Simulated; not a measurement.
# Rb3Sb (model cell, started as anti-ReO3 type): a soft mode frozen in

Which phase does Rb3Sb (model cell, started as anti-ReO3 type) fall into along its unstable mode, and how much energy does it gain?

Main program and level: unnamed code; DFT PBEsol, scalar-relativistic, plane waves, PAW; PAW set soft_1.

The structure was built from a prototype and need not be the compound's stable phase.

### Step 1. The starting structure

Symmetry: Pm-3m, No. 221, cubic system. The conventional cell has a = 7.110 Å, b = 7.110 Å, c = 7.110 Å, α = 90.00°, β = 90.00°, γ = 90.00°. Nearest to Sb lie 6 Rb at 3.55 Å. Nearest to Rb lie 2 Sb at 3.55 Å. Farther neighbours are not listed.

### Step 2. The dispersion

The cell comes from relaxations at this level that are not shown. Stability and thermal properties need the whole zone. Linear response on a 2×2×2 q mesh gives force constants as far as a supercell of that size would.

input.yaml reads:

```yaml
crystal:
  lattice:
    - [7.1098510963, 0.0, 0.0]
    - [0.0, 7.1098510963, 0.0]
    - [0.0, 0.0, 7.1098510963]
  atoms:
    - { symbol: Sb, position: [0.0, 0.0, 0.0] }
    - { symbol: Rb, position: [0.5, 0.0, 0.0] }
    - { symbol: Rb, position: [0.0, 0.5, 0.0] }
    - { symbol: Rb, position: [0.0, 0.0, 0.5] }
kpoints:
  mp_grid: { grid: [6, 6, 6] }
hamiltonian:
  xc: pbesol
  pseudopotentials: { kind: paw, paw: { folder: soft_1 }, xc_functional: pbe }
scf:
  occupations: { method: methfessel_paxton, width: 0.2 }
output:
  eigenvalues: true
phonons:
  method: dfpt
  qmesh: [2, 2, 2]
  temperatures: { t_max: 1000, t_step: 50 }
  qpath:
    path:
      - [[0.0, 0.0, 0.0], [0.0, 0.5, 0.0], [0.5, 0.5, 0.0], [0.0, 0.0, 0.0], [0.5, 0.5, 0.5], [0.0, 0.5, 0.0]]
      - [[0.5, 0.5, 0.5], [0.5, 0.5, 0.0]]
    npoints: 10
```

On the command line:

```console
> dft run input.yaml --threads 4 --pin off --max-ram 10240MiB --backend cpu --events-out ev --progress --plain --runs-dir out
```

Numbers of over 12 decimals in the logs are rounded to 6 here.

Log:

```text
Engine: dft, aarch64-unknown-linux-gnu
Pseudopotentials: kind: paw
Pseudopotential: Sb, paw, valence charge 15, recommended cutoff 420 eV (normal), soft_1/Sb.paw
Pseudopotential: Rb, paw, valence charge 9, recommended cutoff 420 eV (normal), soft_1/Rb.paw
Functional definition: PBEsol
  exchange = pbesol_x
  correlation = pbesol_c
Crystal: 4 atoms, lattice volume = 359.403 Å³
Basis set: ecut = 420 eV, 7075 PW (Γ), exchange–correlation on 96×96×96 points (8 copies of the dense FFT grid, shifted against one another)
Bands: 26, of which v1, the nominal top of the filled ones, is band 21 counted from 1 (20 counted from 0)
Symmetry: 48 space group operations
k-points: 20 of 216
Non-local potential: Sb, projectors of the file, l = 0: 2, l = 1: 2, l = 2: 2, l = 3: 1
Non-local potential: Rb, projectors of the file, l = 0: 3, l = 1: 2, l = 2: 2
PAW form: soft (Blöchl's): semilocal exchange-correlation on the pseudo side does not see the compensation charge
PAW frozen core: Sb, regenerated for the run's functional, and the local potential with it (the file was generated under x = pbe(κ = 0.804, μ = 0.219515), c = pbe(β = 0.066725))
PAW frozen core: Rb, regenerated for the run's functional, and the local potential with it (the file was generated under x = pbe(κ = 0.804, μ = 0.219515), c = pbe(β = 0.066725))
PAW one-centre angular grid: Sb, 590 points (default); XC on 64 Gauss nodes
PAW one-centre angular grid: Rb, 110 points (default); XC on 64 Gauss nodes
Initial density: superposition of atomic densities (chi_scale 0.1, normalization cell, long waves kept (reshape's long-wave potential 0.02 eV rms))
Initial wavefunctions: pseudopotential atomic-orbital guess
Functional: x = pbesol(κ = 0.804, μ = 0.123457), c = pbesol(β = 0.046)
SCF iter   1: F=—  HF=-16060.954508 eV  |F-HF|=—  |Δ(HF+E_count)|=         —  Δρ=1.90e-2  dr2=2.38e0  ethr=3.10e-3  ⟨swp⟩=7.2  Hψ=2703  notcnv=0
preconditioner: auto → Resta (q_TF=auto, 1.908 Å⁻¹)  ε∞=4.5  [insulator: Δε(μ)=0.224 eV  Ē_g=2.574 eV  σ=0.200 eV  W_gap=0.80  n_scr=32 (ndim 8)  ℏωp=4.8 eV  f_vac=0.192  D(μ)=1.25/eV (n_scr^D=0)  ε∞_Penn≈4.5]
SCF iter   2: F=—  HF=-16060.207413 eV  |F-HF|=—  |Δ(HF+E_count)|=   7.47e-1  S|Δr|=    0.00e0  Δρ=8.30e-3  dr2=8.39e-1  ethr=3.10e-3  ⟨swp⟩=2.8  Hψ=1159  notcnv=0  defer=8
SCF iter   3: F=—  HF=-16059.982300 eV  |F-HF|=—  |Δ(HF+E_count)|=   2.25e-1  S|Δr|=    0.00e0  Δρ=3.10e-3  dr2=1.38e-1  ethr=2.00e-3  ⟨swp⟩=1.6  Hψ=532  notcnv=0  defer=8
SCF iter   4: F=—  HF=-16059.958514 eV  |F-HF|=—  |Δ(HF+E_count)|=   2.38e-2  S|Δr|=    0.00e0  Δρ=9.41e-4  dr2=1.83e-2  ethr=3.29e-4  ⟨swp⟩=2.5  Hψ=739  notcnv=0  defer=8
SCF iter   5: F=—  HF=-16059.964122 eV  |F-HF|=—  |Δ(HF+E_count)|=   5.61e-3  S|Δr|=    0.00e0  Δρ=3.78e-4  dr2=1.83e-3  ethr=4.35e-5  ⟨swp⟩=2.0  Hψ=573  notcnv=0  defer=8
SCF iter   6: F=—  HF=-16059.966698 eV  |F-HF|=—  |Δ(HF+E_count)|=   2.58e-3  S|Δr|=    0.00e0  Δρ=1.30e-4  dr2=2.85e-4  ethr=4.35e-6  ⟨swp⟩=3.0  Hψ=892  notcnv=0  defer=8
SCF iter   7: F=—  HF=-16059.967191 eV  |F-HF|=—  |Δ(HF+E_count)|=   4.93e-4  S|Δr|=    0.00e0  Δρ=5.07e-5  dr2=3.23e-5  ethr=6.79e-7  ⟨swp⟩=3.2  Hψ=912  notcnv=0  defer=8
SCF iter   8: F=—  HF=-16059.967328 eV  |F-HF|=—  |Δ(HF+E_count)|=   1.37e-4  S|Δr|=    0.00e0  Δρ=1.87e-5  dr2=6.20e-6  ethr=7.68e-8  ⟨swp⟩=2.7  Hψ=808  notcnv=0  defer=8
SCF iter   9: F=—  HF=-16059.967344 eV  |F-HF|=—  |Δ(HF+E_count)|=   1.60e-5  S|Δr|=    0.00e0  Δρ=4.20e-6  dr2=1.37e-7  ethr=1.48e-8  ⟨swp⟩=3.2  Hψ=781  notcnv=0  defer=8
SCF iter  10: F=—  HF=-16059.967498 eV  |F-HF|=—  |Δ(HF+E_count)|=   1.54e-4  S|Δr|=    0.00e0  Δρ=1.42e-6  dr2=2.87e-8  ethr=3.26e-10  ⟨swp⟩=3.1  Hψ=892  notcnv=0  defer=9
[...]
SCF 1 converged in 13 iterations: F = -16059.967498 eV  dr2 = 3.75e-12
  greatest PAW one-centre occupation: 0.995 electrons in one spin orbital (limit 2), on the Sb atom at site 0 (counted from 0), in its partial waves of l = 2
Initial density: read from a saved state, or passed on in memory by an earlier SCF of this step, an earlier step, the calling program or the single point that the run made first
[...]
eigensolver tolerance schedule: the retry pair's looser diagonalisation over-reported the residual by 32285.58 of it (diagonalisation noise at an unbounded share of the residual, at the tolerance the schedule requests for it); recorded, not acted on — ethr = c·dr2/N_el stays at c = 1.0e-1
preconditioner: auto → LDOS  [metal: Δε(μ)=0.117 eV  Ē_g=10.927 eV  σ=0.200 eV  W_gap=0.45  n_scr=32 (ndim 8)  ℏωp=10.0 eV  f_vac=0.410  D(μ)=1.63/eV (n_scr^D=6)  β→1.0]
[...]
SCF iter   9: F=—  HF=-16059.967498 eV  |F-HF|=—  |Δ(HF+E_count)|=  1.64e-11  S|Δr|=    0.00e0  Δρ=1.77e-7  dr2=4.75e-11  ethr=1.00e-12  ⟨swp⟩=1.0  Hψ=520  notcnv=0
SCF iter  10: F=-16059.967498 eV  HF=-16059.967498 eV  |F-HF|=7.28e-12  |Δ(HF+E_count)|=  2.91e-11  S|Δr|=    0.00e0  Δρ=2.58e-8  dr2=2.76e-12  ethr=1.00e-12  ⟨swp⟩=2.0  Hψ=1518  notcnv=0
SCF 2 converged in 10 iterations: F = -16059.967498 eV  dr2 = 2.76e-12
k-points: 40 of 216 (irreducible under 8 space group operations, time reversal used)
iter 1 solved again at ethr=3.22e-7 eV; its pass at ethr=3.10e-3 eV (dr2=1.35e-4 eV) is discarded
SCF iter   1: F=—  HF=-16059.971773 eV  |F-HF|=—  |Δ(HF+E_count)|=         —  Δρ=7.56e-5  dr2=1.58e-4  ethr=3.22e-7  ⟨swp⟩=4.3  Hψ=7318  notcnv=0  defer=113
preconditioner: auto → Resta (q_TF=auto, 1.908 Å⁻¹)  ε∞=1.8  [insulator: Δε(μ)=0.000 eV  Ē_g=10.933 eV  n_scr=32 (ndim 8)  ℏωp=10.0 eV  f_vac=0.410  ε∞_Penn≈1.8]
SCF iter   2: F=—  HF=-16059.971751 eV  |F-HF|=—  |Δ(HF+E_count)|=   2.14e-5  Δρ=3.68e-5  dr2=1.47e-5  ethr=3.22e-7  ⟨swp⟩=2.0  Hψ=1161  notcnv=0  defer=97
SCF iter   3: F=—  HF=-16059.971756 eV  |F-HF|=—  |Δ(HF+E_count)|=   4.39e-6  Δρ=1.46e-5  dr2=4.20e-6  ethr=3.50e-8  ⟨swp⟩=2.0  Hψ=1161  notcnv=0  defer=90
SCF iter   4: F=—  HF=-16059.971909 eV  |F-HF|=—  |Δ(HF+E_count)|=   1.53e-4  Δρ=6.86e-6  dr2=6.07e-7  ethr=9.99e-9  ⟨swp⟩=2.0  Hψ=1121  notcnv=0  defer=76
SCF iter   5: F=—  HF=-16059.971910 eV  |F-HF|=—  |Δ(HF+E_count)|=   5.37e-7  Δρ=1.63e-6  dr2=3.75e-8  ethr=1.44e-9  ⟨swp⟩=2.0  Hψ=1721  notcnv=0  defer=76
SCF iter   6: F=—  HF=-16059.971910 eV  |F-HF|=—  |Δ(HF+E_count)|=   1.06e-7  Δρ=2.63e-7  dr2=1.20e-9  ethr=8.93e-11  ⟨swp⟩=3.5  Hψ=1630  notcnv=0  defer=76
SCF iter   7: F=-16059.971910 eV  HF=-16059.971910 eV  |F-HF|=2.87e-10  |Δ(HF+E_count)|=   5.29e-9  Δρ=7.61e-8  dr2=5.70e-11  ethr=1.00e-12  ⟨swp⟩=10.3  Hψ=5892  notcnv=0
WARN: a fill by count may have filled part of one level: at k-index 0 the highest filled band, 1.399775 eV, and the lowest empty band, 1.399775 eV, stand 7.105e-15 eV apart, within the solve's uncertainty, 1.000e-5 eV. If they are one level, whatever splits it, however little, can move the result. A smearing (`scf.occupations.method` with a `width`) well over the split that the run's distortions make, where the deck  [...]
SCF 3 converged in 7 iterations: F = -16059.971910 eV  dr2 = 5.70e-11
NSCF: frozen V_eff on 40 k-points
NSCF: frozen V_eff on 31 k-points
phonons: the run's symmetry doesn't show that the Born effective charges vanish, and it interpolates frequencies without the dipole-dipole term. In a polar insulator or semiconductor they then lack LO-TO splitting, and the branches near Gamma, sound speeds, density of states, thermodynamics and thermal conductivity can be off. Where the input admits it, phonons.dielectric: true or phonons.non_analytic_term supplies t [...]
NSCF: frozen V_eff on 20 k-points
WARN: eigensolver did not converge in 4 slots of this pass, the one above among them; of largest residual over every band (k=6): 1 band(s) unlocked (lowest unlocked band 25, counted from 0; max residual 6.31e-4 eV among the unlocked bands, 6.31e-4 eV over every band); of lowest unlocked band (k=6): band 25
NSCF: frozen V_eff on 64 k-points
DFPT response loops at q = (0, 0, 0) (fractional): preconditioner auto → none (partly filled bands, converged f_vac=0.410); β = 0.50; Broyden in place of MSR1
NSCF: frozen V_eff on 128 k-points
DFPT response loops at q = (0, 0, -0.5) (fractional): mixed as the last ones told, above
NSCF: frozen V_eff on 128 k-points
DFPT response loops at q = (0, -0.5, -0.5) (fractional): mixed as the last ones told, above
NSCF: frozen V_eff on 128 k-points
DFPT response loops at q = (-0.5, -0.5, -0.5) (fractional): mixed as the last ones told, above
SCF converged after 13 iterations
Stability not checked: this state was not tested for a lower state beside it, because cold or Methfessel-Paxton smearing, or corrected tetrahedra, fill the levels in a way that the test cannot read (fill_not_monotonic; see scf.lower_state_search)
Free energy (F): -16059.967498 eV
Harris-Foulkes:  -16059.967498 eV  (|F-HF|=9.09e-12)
Internal energy: -16059.974548 eV  (E = F + TS)
E sigma→0 (E₀):  -16059.969261 eV
Entropy (-TS):   0.007050 eV (1.762 meV/atom)
Fermi energy:    1.483200 eV
Step filling:    the computed levels leave a gap of 0.0000 eV = 0.0 smearing widths at the electron count; against every level under it full and every level over it empty, smearing changes F+E_penalty+E_count by +4.432 meV and its σ→0 estimate by +2.669 meV
--- Per-component energies (eV) ---
  E_band       = -613.453604
  E_kinetic    = 704.458092
  E_local      = -5402.369660  (includes V_loc(G=0)·N_el)
  E_nonlocal   = 960.413117
  E_hartree    = 2041.163695
  E_xc         = -463.883355
  E_vxc        = -473.153433  (∫ρ·V_xc dr)
  E_paw        = -12190.424302  (= ΣΔE_a)
  E_vpaw       = -485.129074  (= ΣTr[D̂ρ^β])
  E_aug_tail   = 0.000078  (compensation charges beyond the density's cutoff)
  E_ewald      = -1710.035081
  E_core_change = 0.702869  (= ΣΔE_core)
  E_smearing   = 0.007050  (= −TS)
  E_closure    = -0.000000  (closes the sum)
  Σ components = -16059.967498   (vs F -16059.967498, Δ=0.00e0)
--- Band table (eV; the first three rows and the last of 20) ---
  k-point 0: bands = [... 17 lower, -6.0619, 1.1775, 1.3916, 1.3916, 1.3916, 3.3530, 3.3530, 4.1972, ... 1 higher]
  k-point 1: bands = [... 17 lower, -6.0305, 0.9612, 1.3777, 1.3777, 1.5084, 3.2831, 3.4639, 4.0905, ... 1 higher]
  k-point 2: bands = [... 17 lower, -5.9663, 0.6210, 1.3506, 1.3506, 1.7873, 2.8637, 3.7766, 3.9588, ... 1 higher]
  k-point 19: bands = [... 17 lower, -5.6829, 0.5072, 0.5072, 0.5072, 2.9394, 3.1918, 3.1918, 3.1918, ... 1 higher]
--- Phonons (Γ-DFPT): 3 representative perturbations + reference (Σ response iterations 10) ---
  ASR residual: 4.597e-5 → 0.000e0 eV/Å²; symmetrization residual: 2.131e-5 eV/Å²
  ASR residual per site (eV/Å²): 4.60e-5 2.79e-5 2.79e-5 2.79e-5
  Γ frequencies (cm⁻¹): 0.00 0.00 0.00 22.35 22.35 22.35 39.39 39.39 39.39 104.11 104.11 104.11
--- Phonons (arbitrary-q DFPT): 4 irreducible q on the 2×2×2 mesh ---
  q = [0.0000, 0.0000, 0.0000] (star 1, of the zone-centre solve; hermiticity 1.91e-5, symmetrization 3.85e-11): 0.00 0.00 0.00 22.35 22.35 22.35 39.39 39.39 39.39 104.11 104.11 104.11
  q = [0.0000, 0.0000, -0.5000] (star 3, 7 solved perturbations in 400 linear systems a pass and spin channel, the states on 64 of 216 k-point pairs; hermiticity 1.15e-5, symmetrization 2.08e-7): 10.96 10.96 26.00 26.49 26.49 29.67 33.84 33.84 75.82 85.52 104.14 104.14
  q = [0.0000, -0.5000, -0.5000] (star 3, 7 solved perturbations in 400 linear systems a pass and spin channel, the states on 64 of 216 k-point pairs; hermiticity 1.54e-5, symmetrization 3.33e-7): -11.61 23.31 26.04 26.04 28.20 28.20 43.35 75.04 75.04 81.51 89.17 104.17
  q = [-0.5000, -0.5000, -0.5000] (star 1, 3 solved perturbations in 144 linear systems a pass and spin channel, the states on 64 of 216 k-point pairs; hermiticity 1.03e-6, symmetrization 4.22e-7): -12.04 -12.04 -12.04 43.75 43.75 43.75 74.37 74.37 74.37 81.43 81.43 93.33
  sum rule: each row above includes the acoustic sum rule's correction from the zone centre's row sums; it moved no ω² by more than (0.32 cm⁻¹)²
  mesh force constants: q→R imaginary residual 1.83e-40; ASR residual 4.597e-5 → 0.000e0 eV/Å²; symmetrization residual 1.332e-15 eV/Å²
  interpolated dispersion: 62 rows × 12 modes
  density of states and harmonic sums: on the 10×10×10 q-mesh, interpolated from the force constants of a 2×2×2 supercell (no non-analytic term)
  largest difference from the sums on the solved wave vectors: F 3.13e-1 eV, S 3.85e-4 and C_V 7.25e-5 eV/K
  zero-point energy: 0.036311 eV/cell   skipped modes (ω ≤ 0): 28, of them read as no rigid motion or as one in doubt: 25 (2.820e-1 modes/cell left out, lowest -12.04 cm⁻¹)   left out of the sums: 2.38e-2 of the cell's modes: C_V's classical limit lies that fraction below 3 k_B per atom; for a crystal, a wire or a layer, F and S can be off by more, and a phonons.interpolated_qmesh denser along its periods is the remedy for the sampling
```

Run time: 5.2 min. Hardware: 4 threads of Arm Neoverse V1, shared host; peak memory 1.9 GiB.

Numbers from this step:

```
volume per atom                                         : 89.85 Å³
gap on the k-mesh                                       : 0 eV
sum-rule residual before enforcement                    : 4.60e-5 eV/Å²
lowest frequency on the path                            : -12.04 cm⁻¹
point group                                             : m-3m
highest frequency on the path or at a solved wavevector : 104.2 cm⁻¹
highest optical mode at the zone centre (no LO-TO term) : 104.1 cm⁻¹
lowest optical zone-centre mode                         : 22.35 cm⁻¹
lowest mode on the q mesh (acoustic modes at Γ apart)   : -12.04 cm⁻¹
```

Frequencies (cm⁻¹) solved at each irreducible wavevector; negative means imaginary. Frequencies by wavevector, by row:

```
q in reciprocal lattice units  star  mode 1  mode 2  mode 3  mode 4  mode 10  mode 11  mode 12
                        0 0 0     1       0       0       0    22.4    104.1    104.1    104.1
                     0 0 -0.5     3      11      11      26    26.5     85.5    104.1    104.1
                  0 -0.5 -0.5     3   -11.6    23.3      26      26     81.5     89.2    104.2
               -0.5 -0.5 -0.5     1     -12     -12     -12    43.8     81.4     81.4     93.3
```

Interpolated from a 2×2×2 q mesh. The phonon branches at the labelled points (cm⁻¹):

```
    point  branch 1  branch 2  branch 3  branch 4  branch 9  branch 10  branch 11  branch 12
        Γ         0         0         0        22        39        104        104        104
  halfway         8         8        24        24        53         99        104        104
        X        11        11        26        26        76         86        104        104
  halfway        10        16        25        26        75         85         99        104
        M       -12        23        26        26        75         82         89        104
  halfway        12        14        24        25        53         98        100        104
        Γ         0         0         0        22        39        104        104        104
  halfway        13        15        15        34        53         98         98        101
        R       -12       -12       -12        44        74         81         81         93
  halfway         8        11        14        35        75         85         98        100
        X        11        11        26        26        76         86        104        104
jump to R       -12       -12       -12        44        74         81         81         93
  halfway       -12         9         9        39        75         82         89        100
        M       -12        23        26        26        75         82         89        104
```

Symmetry leaves 4 wavevectors to solve. The lowest mode among them, the acoustic zeros apart, lies at q = (-0.5, -0.5, -0.5) and is imaginary, 12.0i cm⁻¹, so the energy falls along it.

### Step 3. The mode frozen in, largest atomic shift 0 Å

The mode followed lies at q = (-0.5, -0.5, -0.5) with frequency 12.0i cm⁻¹ and is 3-fold degenerate, the softest among the wavevectors solved. At small amplitude the distorted cell has space group no. 167 by a symmetry search on the positions. The undistorted cell that holds it gives the zero of energy on the same k mesh.

System of this step: Rb3Sb (model cell, started as anti-ReO3 type). It takes space group Pm-3m (No. 221, cubic). Conventional cell: a = 7.110 Å, b = 7.110 Å, c = 7.110 Å, α = 90.00°, β = 90.00°, γ = 90.00°. Nearest to Sb lie 6 Rb at 3.55 Å. Nearest to Rb lie 2 Sb at 3.55 Å. Farther neighbours are not listed.

input.yaml, the sections that differ from step 2:

```yaml
crystal:
  lattice:
    - [7.1098510963, 7.1098510963, 0.0]
    - [7.1098510963, 0.0, 7.1098510963]
    - [7.1098510963, 0.0, -7.1098510963]
  atoms:
    - { symbol: Sb, position: [0.0, 0.0, 0.0] }
    - { symbol: Sb, position: [0.0, 0.5, 0.5] }
    - { symbol: Rb, position: [0.0, 0.25, 0.25] }
    - { symbol: Rb, position: [0.0, 0.75, 0.75] }
    - { symbol: Rb, position: [0.5, 0.75, 0.75] }
    - { symbol: Rb, position: [0.5, 0.25, 0.25] }
    - { symbol: Rb, position: [0.0, 0.25, 0.75] }
    - { symbol: Rb, position: [0.0, 0.75, 0.25] }
output:
  forces: true
  stress: true
  eigenvalues: true
# kpoints, hamiltonian, scf: as in step 2
# phonons: removed
```

Log:

```text
[...]
Crystal: 8 atoms, lattice volume = 718.806 Å³
Basis set: ecut = 420 eV, 14163 PW (Γ), exchange–correlation on 144×144×144 points (8 copies of the dense FFT grid, shifted against one another)
Bands: 51, of which v1, the nominal top of the filled ones, is band 42 counted from 1 (41 counted from 0)
Symmetry: 96 space group operations
[...]
k-points: 16 of 216
[...]
k-point 0: bands = [... 38 lower, 0.5060, 1.1779, 1.3902, 1.3902, 1.3902, 2.9409, 3.1920, 3.1920, ... 5 higher]
  k-point 1: bands = [... 38 lower, 0.5521, 1.0562, 1.3083, 1.3083, 1.5637, 2.7543, 3.2071, 3.2071, ... 5 higher]
  k-point 2: bands = [... 38 lower, 0.6841, 0.9000, 1.1108, 1.1108, 1.8628, 2.5009, 3.2549, 3.2549, ... 5 higher]
  k-point 15: bands = [... 38 lower, 0.6690, 1.0589, 1.2907, 1.3207, 2.3134, 2.4647, 2.4806, 2.7366, ... 5 higher]
[key lines of the parts left out:]
SCF converged after 8 iterations
Free energy (F): -32119.935774 eV
Fermi energy:    1.456793 eV
P = ⅓ Tr σ = -0.0075 GPa (-0.075 kbar)
```

Run time: 13 s. Hardware: 4 threads; peak memory 1.4 GiB.

This step gave:

```
pressure                         : -0.007459 GPa
energy from the undistorted cell : 0 meV/atom
```

The run ends at a pressure of -0.01 GPa.

(Continued in part 2 of 3.)

[Logs are printed without paths, hosts, clocks, repeated set-up lines and the standing remarks that a program may print on its own settings, such as how far it seeks lower states.]

[Hosts, paths, dates, database ids (printed as entryN), source tags and the programs' standing remarks are cut or masked in the printed files.]
